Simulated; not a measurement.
## Photoemission of C(111) with CF3 on 25 % of the top atoms and H on the rest

Wanted: the XPS lines and the band structure of C(111) with CF3 on 25 % of the top atoms and H on the rest.

Program: an electronic-structure code. Level of theory: DFT, PBE, plane-wave PAW, scalar-relativistic; PAW set soft_1. Results are calculated unless marked as measured.

## Step 1: The structure

The cell holds 35 atoms: 3 F, 25 C and 7 H. Cell: a = 5.044 Å, b = 5.044 Å, c = 21.668 Å, α = 90.0°, β = 90.0°, γ = 60.0°. It derives from C. How the cell was made: terminated face; group: CF3; share of top atoms: 0.25; rest: H; oxygen in back bonds: 0; lower face: H. Regions: ad, 7 atoms (1 C, 3 F and 3 H); L1, 4 atoms (4 C); L2, 4 atoms (4 C); L3, 4 atoms (4 C); mid, 4 atoms (4 C); rest, 12 atoms (8 C and 4 H). Vacuum lies along c.

## Step 2: Relaxation

Levels and vacuum steps follow bond lengths, so the atoms are relaxed first. 12 atoms are held to stand for the bulk. A dipole correction cancels the field between unlike faces.

Input file input.yaml:

```yaml
crystal:
  lattice:
    - [5.044499777, 0.0, 0.0]
    - [2.5222498885, 4.3686649563, 0.0]
    - [0.0, 0.0, 21.6679089229]
  atoms:
    - { symbol: F, position: [5.7994e-05, 0.254204333, 0.676941599] }
    - { symbol: F, position: [0.745738392, 5.6556e-05, 0.676941599] }
    - { symbol: F, position: [0.254205771, 0.745739111, 0.676941599] }
    - { symbol: C, position: [0.0, 0.0, 0.655977878] }
    - { symbol: H, position: [0.5, 0.0, 0.635209838] }
    - { symbol: H, position: [0.0, 0.5, 0.635209838] }
    - { symbol: H, position: [0.5, 0.5, 0.635209838] }
    - { symbol: C, position: [0.0, 0.0, 0.588135614] }
    - { symbol: C, position: [0.5, 0.0, 0.588135614] }
    - { symbol: C, position: [0.0, 0.5, 0.588135614] }
    - { symbol: C, position: [0.5, 0.5, 0.588135614] }
    - { symbol: C, position: [0.833333333, 0.333333333, 0.564374572] }
    - { symbol: C, position: [0.333333333, 0.333333333, 0.564374572] }
    - { symbol: C, position: [0.833333333, 0.833333333, 0.564374572] }
    - { symbol: C, position: [0.333333333, 0.833333333, 0.564374572] }
    - { symbol: C, position: [0.833333333, 0.333333333, 0.493091445] }
    - { symbol: C, position: [0.333333333, 0.333333333, 0.493091445] }
    - { symbol: C, position: [0.833333333, 0.833333333, 0.493091445] }
    - { symbol: C, position: [0.333333333, 0.833333333, 0.493091445] }
    - { symbol: C, position: [0.166666667, 0.166666667, 0.469330402] }
    - { symbol: C, position: [0.666666667, 0.166666667, 0.469330402] }
    - { symbol: C, position: [0.166666667, 0.666666667, 0.469330402] }
    - { symbol: C, position: [0.666666667, 0.666666667, 0.469330402] }
    - { symbol: C, position: [0.166666667, 0.166666667, 0.398047275] }
    - { symbol: C, position: [0.666666667, 0.166666667, 0.398047275] }
    - { symbol: C, position: [0.166666667, 0.666666667, 0.398047275] }
    - { symbol: C, position: [0.666666667, 0.666666667, 0.398047275] }
    - { symbol: C, position: [0.0, 0.0, 0.374286233] }
    - { symbol: C, position: [0.5, 0.0, 0.374286233] }
    - { symbol: C, position: [0.0, 0.5, 0.374286233] }
    - { symbol: C, position: [0.5, 0.5, 0.374286233] }
    - { symbol: H, position: [0.0, 0.0, 0.323058401] }
    - { symbol: H, position: [0.5, 0.0, 0.323058401] }
    - { symbol: H, position: [0.0, 0.5, 0.323058401] }
    - { symbol: H, position: [0.5, 0.5, 0.323058401] }
kpoints:
  mp_grid: { grid: [6, 6, 1] }
scf:
  occupations: { method: fermi_dirac, width: 0.02 }
  n_extra_bands: 25
hamiltonian:
  xc: pbe
  pseudopotentials: { kind: paw, paw: { folder: soft_1 } }
output:
  forces: true
  write_potential: true
  volumetric_format: []
efield:
  axis: 3
  dipole_correction: true
relax:
  f_tol: 0.03
  max_steps: 70
  constraints: [{ sites: [23, 24, 25, 26, 27, 28, 29, 30, 31, 32, 33, 34] }]
```

The run is started by

```
$ dft run input.yaml --threads 8 --pin off --max-ram 22528MiB --backend cpu --events-out ev --progress --plain --runs-dir out
```

Numbers of over 12 decimals in the logs are rounded to 6 here.

Output:

```text
Warning: the atoms were moved onto the symmetric positions of the space group found under crystal.symmetry.tolerance 1.0e-5 (fractional; no operation is sought that the atoms, as they stand in a round, miss by more than twice it, and no atom is moved by as much as it), and the run uses the moved positions. Before a round's move an operation carried an atom to 1.20e-5 Å from where it should land, the largest such dist [...]
scf.n_extra_bands = 25 over 64 filled bands (N_el = 128.0): the run solves 89 bands
Engine: dft, x86_64-unknown-linux-gnu
Pseudopotentials: kind: paw
Pseudopotential: F, paw, valence charge 7, recommended cutoff 420 eV (normal), soft_1/F.paw
Pseudopotential: C, paw, valence charge 4, recommended cutoff 420 eV (normal), soft_1/C.paw
Pseudopotential: H, paw, valence charge 1, recommended cutoff 420 eV (normal), soft_1/H.paw
Functional definition: PBE
  parameter kappa = 0.804
  parameter beta = 0.066725
  exchange = pbe_x(kappa = kappa, mu = beta*pi^2/3)
  correlation = pbe_c(beta = beta)
Crystal: 35 atoms, lattice volume = 477.512 Å³
Basis set: ecut = 420 eV, 9415 PW (Γ), exchange–correlation on 72×72×300 points (8 copies of the dense FFT grid, shifted against one another)
Bands: 89, of which v1, the nominal top of the filled ones, is band 64 counted from 1 (63 counted from 0)
Symmetry: 3 space group operations
Space group: P3 (ITA 143), of the structure as read, at distance tolerance 7.8e-5 Å
k-points: 8 of 36 (time reversal used)
Non-local potential: F, projectors of the file, l = 0: 2, l = 1: 2, l = 2: 1
Non-local potential: C, projectors of the file, l = 0: 2, l = 1: 2, l = 2: 1
Non-local potential: H, projectors of the file, l = 0: 2, l = 1: 1
PAW form: soft (Blöchl's): semilocal exchange-correlation on the pseudo side does not see the compensation charge
PAW one-centre angular grid: F, 110 points (default); XC on 64 Gauss nodes
PAW one-centre angular grid: C, 110 points (default); XC on 64 Gauss nodes
PAW one-centre angular grid: H, 110 points (default); XC on 64 Gauss nodes
Initial density: superposition of atomic densities (neutral atoms: chi_scale 0, normalization atom)
Initial wavefunctions: pseudopotential atomic-orbital guess
Functional: x = pbe(κ = 0.804, μ = 0.219515), c = pbe(β = 0.066725)
SCF iter   1: F=—  HF=-8816.974692 eV  |F-HF|=—  |Δ(HF+E_count)|=         —  Δρ=9.47e-2  dr2=3.75e1  ethr=3.10e-3  p=-0.000 e·Å  D=-3.98e-8 V/Å  ΔV_dip=0.00 eV  dr2_dipole=4.41e-3  V_vac-E_F(+/−)=7.09/7.09 eV  ⟨swp⟩=9.1  Hψ=4429  notcnv=0  defer=68
efield: sawtooth ramp at fractional position 0.9500 (placed from the atoms, in the widest stretch of the axis that holds none; the zero of the levels goes with the place), width 0.1000; the density the first Hamiltonian is built on has a dipole p = -0.000 e·Å; the dipole correction subtracts the counter field D = -3.98e-8 V/Å, which shifts the + side's vacuum level by +0.00 eV against the − side's; the planar-averaged density in the ramp window peaks in size at 3.0e-6 e/Å³
preconditioner: auto → Resta (q_TF=auto, 2.191 Å⁻¹)  ε∞=2.3  [insulator: Δε(μ)=6.136 eV  Ē_g=17.098 eV  σ=0.020 eV  W_gap=1.00  n_scr=80 (ndim 8)  ℏωp=19.2 eV  f_vac=0.538  D(μ)=0.00/eV (n_scr^D=0)  ε∞_Penn≈2.3  vacuum switching on, ρ_ref=2.1e-2 e/Å³]
SCF iter   2: F=—  HF=-8805.779707 eV  |F-HF|=—  |Δ(HF+E_count)|=    1.12e1  Δρ=4.47e-2  dr2=6.78e0  ethr=3.10e-3  p=-0.092 e·Å  D=-3.48e-2 V/Å  ΔV_dip=0.75 eV  dr2_dipole=9.10e-3  V_vac-E_F(+/−)=4.35/3.59 eV  ⟨swp⟩=7.1  Hψ=1547  notcnv=0  defer=161
SCF iter   3: F=—  HF=-8803.820350 eV  |F-HF|=—  |Δ(HF+E_count)|=    1.96e0  Δρ=1.11e-2  dr2=3.88e-1  ethr=3.10e-3  p=-0.016 e·Å  D=-5.92e-3 V/Å  ΔV_dip=0.13 eV  dr2_dipole=1.05e-2  V_vac-E_F(+/−)=2.53/2.41 eV  ⟨swp⟩=12.1  Hψ=2362  notcnv=0  defer=160
SCF iter   4: F=—  HF=-8803.764932 eV  |F-HF|=—  |Δ(HF+E_count)|=   5.54e-2  Δρ=3.75e-3  dr2=3.38e-2  ethr=3.03e-4  p=-0.078 e·Å  D=-2.94e-2 V/Å  ΔV_dip=0.64 eV  dr2_dipole=1.00e-3  V_vac-E_F(+/−)=2.83/2.19 eV  ⟨swp⟩=7.8  Hψ=1619  notcnv=0  defer=157
SCF iter   5: F=—  HF=-8803.766751 eV  |F-HF|=—  |Δ(HF+E_count)|=   1.82e-3  Δρ=9.68e-4  dr2=2.61e-3  ethr=2.64e-5  p=-0.063 e·Å  D=-2.38e-2 V/Å  ΔV_dip=0.51 eV  dr2_dipole=1.40e-4  V_vac-E_F(+/−)=2.75/2.24 eV  ⟨swp⟩=6.1  Hψ=1386  notcnv=0  defer=158
SCF iter   6: F=—  HF=-8803.768485 eV  |F-HF|=—  |Δ(HF+E_count)|=   1.73e-3  Δρ=2.50e-4  dr2=2.86e-4  ethr=2.04e-6  p=-0.071 e·Å  D=-2.69e-2 V/Å  ΔV_dip=0.58 eV  dr2_dipole=3.88e-5  V_vac-E_F(+/−)=2.82/2.24 eV  ⟨swp⟩=4.6  Hψ=1293  notcnv=0  defer=154
SCF iter   7: F=—  HF=-8803.768670 eV  |F-HF|=—  |Δ(HF+E_count)|=   1.85e-4  Δρ=7.82e-5  dr2=2.85e-5  ethr=2.23e-7  p=-0.068 e·Å  D=-2.56e-2 V/Å  ΔV_dip=0.56 eV  dr2_dipole=6.12e-6  V_vac-E_F(+/−)=2.80/2.24 eV  ⟨swp⟩=3.2  Hψ=1197  notcnv=0  defer=150
SCF iter   8: F=-8803.768685 eV  HF=-8803.768685 eV  |F-HF|=2.53e-7  |Δ(HF+E_count)|=   1.47e-5  Δρ=2.79e-5  dr2=3.32e-6  ethr=1.76e-8  p=-0.069 e·Å  D=-2.61e-2 V/Å  ΔV_dip=0.57 eV  dr2_dipole=5.03e-7  V_vac-E_F(+/−)=2.81/2.24 eV  ⟨swp⟩=12.5  Hψ=6927  notcnv=0
SCF 1 converged in 8 iterations: F = -8803.768685 eV  dr2 = 3.32e-6
  greatest PAW one-centre occupation: 0.936 electrons in one spin orbital (limit 2), on the F atom at site 2 (counted from 0), in its partial waves of l = 0
relax step   1: F+E_penalty+E_count = -8803.76868457 eV  Δ(F+E_penalty+E_count) = +0.000e0 eV  max|allowed force component| = 4.247e0 eV/Å  Δτ_max = 0.0000 Å  (8 SCF iters, dr2 threshold 2.25e-5 eV, accepted)
Initial density: handed on by an earlier stage of this run
Initial wavefunctions: those handed on with the density
iter 1 solved again at ethr=3.24e-4 eV; its pass at ethr=3.10e-3 eV (dr2=4.15e-1 eV) is discarded
SCF iter   1: F=—  HF=-8805.658931 eV  |F-HF|=—  |Δ(HF+E_count)|=         —  Δρ=1.87e-2  dr2=4.30e-1  ethr=3.24e-4  p=-0.069 e·Å  D=-2.61e-2 V/Å  ΔV_dip=0.57 eV  dr2_dipole=7.61e-3  V_vac-E_F(+/−)=2.82/2.26 eV  ⟨swp⟩=2.0  Hψ=5014  notcnv=0  defer=139
efield: sawtooth ramp at fractional position 0.9500 (handed on by an earlier solve), width 0.1000; the density the first Hamiltonian is built on has a dipole p = -0.069 e·Å; the dipole correction subtracts the counter field D = -2.61e-2 V/Å, which shifts the + side's vacuum level by +0.57 eV against the − side's; the planar-averaged density in the ramp window peaks in size at 4.0e-6 e/Å³
[...]
SCF iter   4: F=-8806.138615 eV  HF=-8806.138615 eV  |F-HF|=1.86e-8  |Δ(HF+E_count)|=   6.40e-8  Δρ=5.18e-6  dr2=6.22e-8  ethr=7.81e-11  p=-0.186 e·Å  D=-7.07e-2 V/Å  ΔV_dip=1.53 eV  dr2_dipole=3.69e-9  V_vac-E_F(+/−)=3.78/2.25 eV  ⟨swp⟩=9.0  Hψ=5724  notcnv=0
SCF 12 converged in 4 iterations: F = -8806.138615 eV  dr2 = 6.22e-8
  greatest PAW one-centre occupation: 0.934 electrons in one spin orbital (limit 2), on the F atom at site 1 (counted from 0), in its partial waves of l = 0
relax step  12: F+E_penalty+E_count = -8806.13861484 eV  Δ(F+E_penalty+E_count) = -1.116e-4 eV  max|allowed force component| = 6.275e-3 eV/Å  Δτ_max = 0.0022 Å  (4 SCF iters, accepted)
NSCF: frozen V_eff on 8 k-points
the band table was solved once a step of the walk had ended and its energy, with any forces and stress, was formed, with the checks that follow a solve (5260 applications of the Hamiltonian). They found nothing against the state; the energy, forces and stress were not computed again (output.eigenvalues in the input reference)
WARN: The output density's exchange-correlation potential varies sharply where the density is thin. Do not read a vacuum level from v_tot or v_xc, or from such a field of the output density. On a cell that repeats whose density bears no net charge and no dipole along the vacuum's axis use v_es (v_loc + v_h of the components); under efield.dipole_correction with no amplitude use v_es + v_field, which holds any externa [...]
SCF converged after 4 iterations
Free energy (F): -8806.138615 eV
Harris-Foulkes:  -8806.138615 eV  (|F-HF|=1.86e-8)
Internal energy: -8806.138615 eV  (E = F + TS)
E sigma→0 (E₀):  -8806.138615 eV
Fermi energy:    2.997654 eV
Dipole field:    D = -0.070609 V/Å  (p = -0.186329 e·Å, saw-weighted, corrected)
Work function:   Φ+ = 3.7830 eV   Φ− = 2.2529 eV
Levels:          The Fermi level and band energies are counted from a zero that moves with the ramp; work functions are not
--- Per-component energies (eV) ---
  E_band       = -970.815113
  E_kinetic    = 2929.084705
  E_local      = -92387.406373  (includes V_loc(G=0)·N_el)
  E_nonlocal   = 839.264366
  E_hartree    = 44952.571105
  E_xc         = -1482.642463
  E_vxc        = -1844.937126  (∫ρ·V_xc dr)
  E_paw        = -3117.984962  (= ΣΔE_a)
  E_vpaw       = -415.986973  (= ΣTr[D̂ρ^β])
  E_aug_tail   = -0.005068  (compensation charges beyond the density's cutoff)
  E_efield     = 0.006578  (sawtooth field / dipole correction)
  E_vefield    = 4.023672  (∫n·V_field dr)
  E_ewald      = 39460.973496
  E_smearing   = -0.000000  (= −TS)
  E_closure    = 0.000000  (closes the sum)
  Σ components = -8806.138615   (vs F -8806.138615, Δ=0.00e0)
--- Forces (eV/Å), atoms counted from 1 ---
  atom   1  F      0.00148590     0.00071914    -0.00134599
  atom   2  F     -0.00136574     0.00092725    -0.00134599
  atom   3  F     -0.00012015    -0.00164640    -0.00134599
  atom   4  C      0.00000000    -0.00000000     0.00127382
  atom   5  H      0.00003272     0.00024650    -0.00424186
  atom   6  H      0.00019711    -0.00015159    -0.00424186
  atom   7  H     -0.00022983    -0.00009491    -0.00424186
  atom   8  C      0.00000000     0.00000000     0.00346912
  atom   9  C      0.00013773    -0.00234894     0.00272017
  atom  10  C     -0.00210311     0.00105519     0.00272017
  atom  11  C      0.00196538     0.00129375     0.00272017
  atom  12  C      0.00017699     0.00068658    -0.00125343
  atom  13  C     -0.00000000    -0.00000000    -0.00168298
  atom  14  C     -0.00068309    -0.00019001    -0.00125343
  atom  15  C      0.00050610    -0.00049657    -0.00125343
  atom  16  C      0.00008189     0.00002573     0.00198292
  atom  17  C      0.00000000     0.00000000     0.00627471
  atom  18  C     -0.00006323     0.00005805     0.00198292
  atom  19  C     -0.00001866    -0.00008379     0.00198292
  atom  20  C     -0.00035567    -0.00029165    -0.00060821
  atom  21  C      0.00043041    -0.00016219    -0.00060821
  atom  22  C     -0.00007474     0.00045384    -0.00060821
  atom  23  C      0.00000000    -0.00000000    -0.00143645
  atom  24  C     -0.02961323    -0.01708602    -0.95717356
  atom  25  C      0.02960354    -0.01710280    -0.95717356
  atom  26  C      0.00000969     0.03418882    -0.95717356
  atom  27  C     -0.00000000     0.00000000    -0.68562021
  atom  28  C      0.00000000    -0.00000000     0.72956478
  atom  29  C      0.00000031     0.00319015     0.79713614
  atom  30  C      0.00276259    -0.00159534     0.79713614
  atom  31  C     -0.00276290    -0.00159481     0.79713614
  atom  32  H      0.00000000     0.00000000     0.10655549
  atom  33  H     -0.00000082    -0.00647003     0.10986400
  atom  34  H     -0.00560280     0.00323573     0.10986400
  atom  35  H      0.00560362     0.00323430     0.10986400
  max |Σ_I F_I| component: 3.61e-4 eV/Å
--- Band table (eV; the first three rows and the last of 8) ---
  k-point 0: bands = [... 60 lower, 0.4684, 0.4684, 1.5297, 1.5297, 4.4518, 5.8973, 6.2863, 6.9697, ... 21 higher]
  k-point 1: bands = [... 60 lower, 0.1578, 0.2320, 0.8174, 1.2705, 4.6173, 6.1126, 6.4141, 6.7486, ... 21 higher]
  k-point 2: bands = [... 60 lower, -0.8122, -0.5783, 0.1160, 0.6162, 5.0973, 6.5056, 6.7363, 6.8371, ... 21 higher]
  k-point 7: bands = [... 60 lower, -2.1295, -0.3390, -0.1793, -0.0883, 6.3786, 6.3852, 6.3888, 7.1367, ... 21 higher]
--- Relaxed structure (12 steps of the walk, 11 accepted, 0 SCFs on fresh bases) ---
  F+E_penalty+E_count = -8806.13861484 eV   max|allowed force component| = 6.275e-3 eV/Å
  atoms:
    - { symbol: F, position: [0.141393, 0.141503, 0.693134] }
    - { symbol: F, position: [0.717104, 0.141393, 0.693134] }
    - { symbol: F, position: [0.141503, 0.717104, 0.693134] }
    - { symbol: C, position: [-1.8444921386248415e-17, 0, 0.666733] }
    - { symbol: H, position: [0.502748, -0.00551376, 0.636479] }
    - { symbol: H, position: [-0.00551376, 0.502766, 0.636479] }
    - { symbol: H, position: [0.502766, 0.502748, 0.636479] }
    - { symbol: C, position: [-2.3374988228830026e-17, 0, 0.591137] }
    - { symbol: C, position: [0.500507, -0.00101991, 0.586424] }
    - { symbol: C, position: [-0.00101991, 0.500513, 0.586424] }
    - { symbol: C, position: [0.500513, 0.500507, 0.586424] }
    - { symbol: C, position: [0.833448, 0.333106, 0.564998] }
    - { symbol: C, position: [0.333333, 0.333333, 0.564161] }
    - { symbol: C, position: [0.833446, 0.833448, 0.564998] }
    - { symbol: C, position: [0.333106, 0.833446, 0.564998] }
    - { symbol: C, position: [0.834650, 0.330701, 0.493268] }
    - { symbol: C, position: [0.333333, 0.333333, 0.492862] }
    - { symbol: C, position: [0.834650, 0.834650, 0.493268] }
    - { symbol: C, position: [0.330701, 0.834650, 0.493268] }
    - { symbol: C, position: [0.166590, 0.166591, 0.469230] }
    - { symbol: C, position: [0.666819, 0.166590, 0.469230] }
    - { symbol: C, position: [0.166591, 0.666819, 0.469230] }
    - { symbol: C, position: [0.666667, 0.666667, 0.469983] }
    - { symbol: C, position: [0.166667, 0.166667, 0.398047275] }
    - { symbol: C, position: [0.666667, 0.166667, 0.398047275] }
    - { symbol: C, position: [0.166667, 0.666667, 0.398047275] }
    - { symbol: C, position: [0.666667, 0.666667, 0.398047275] }
    - { symbol: C, position: [-2.5283165851932416e-17, 0.0, 0.374286233] }
    - { symbol: C, position: [0.5, 0.0, 0.374286233] }
    - { symbol: C, position: [-5.551115123125783e-17, 0.5, 0.374286233] }
    - { symbol: C, position: [0.500000, 0.5, 0.374286233] }
    - { symbol: H, position: [-2.5283165851932416e-17, 0.0, 0.323058401] }
    - { symbol: H, position: [0.5, 0.0, 0.323058401] }
    - { symbol: H, position: [-5.551115123125783e-17, 0.5, 0.323058401] }
    - { symbol: H, position: [0.500000, 0.5, 0.323058401] }
```

Run time: 33 s. Hardware: 8 threads of INTEL XEON PLATINUM 8581C at 2.10GHz (Emerald Rapids), shared host; peak memory 1.8 GiB; 3.6 min of CPU time.

The steps of the relaxation:

```tsv
step	energy less that of the first step (eV)	largest force component (eV/Å)
1	0.0000	4.2473
2	-1.8804	1.3685
3	-2.2061	1.0939
4	-1.9369	3.4249
5	-2.2341	0.6745
6	-2.2620	0.2206
7	-2.2784	0.1781
8	-2.2962	0.5873
9	-2.3564	0.1907
10	-2.3586	0.2685
11	-2.3698	0.0408
12	-2.3699	0.0063
```

Relaxation step 4 was tried and not accepted.

Forces are held to the 3 operations that the run works with; a distortion that breaks them can't arise in this run.

The atoms that moved most (Å):

```tsv
atom	dx	dy	dz	length
F3	-0.641	-0.125	0.351	0.741
F2	0.212	0.617	0.351	0.741
F1	0.429	-0.492	0.351	0.741
C4	0.000	0.000	0.233	0.233
C8	0.000	0.000	0.065	0.065
C10	-0.004	0.002	-0.037	0.037
C9	0.000	-0.004	-0.037	0.037
C11	0.004	0.002	-0.037	0.037
```

This step gave:

```yaml
free_energy: -8806.1386 eV
fermi_energy: 2.998 eV
symmetry_operations: 3
gap_on_the_k_mesh: 2.922 eV
ionisation_potential_upper_face: 5.251 eV
upper_vacuum_level_less_the_lowest_empty_level_kohn_sham_affinity: 2.329 eV
ionisation_potential_lower_face: 3.720 eV
```

The relaxation ends 68 meV an atom lower, with a largest force component of 0.0063 eV/Å on the free atoms.

(Continued in part 2 of 4.)

[Logs are printed without paths, hosts, clocks, repeated set-up lines and the standing remarks that a program may print on its own settings, such as how far it seeks lower states.]

[Hosts, paths, dates, database ids (printed as entryN), source tags and the programs' standing remarks are cut or masked in the printed files.]

[Maps of the electrostatic potential energy from the program leave out the sawtooth potential of an applied field or a dipole correction, so their vacuum need not be flat; work functions include it.]
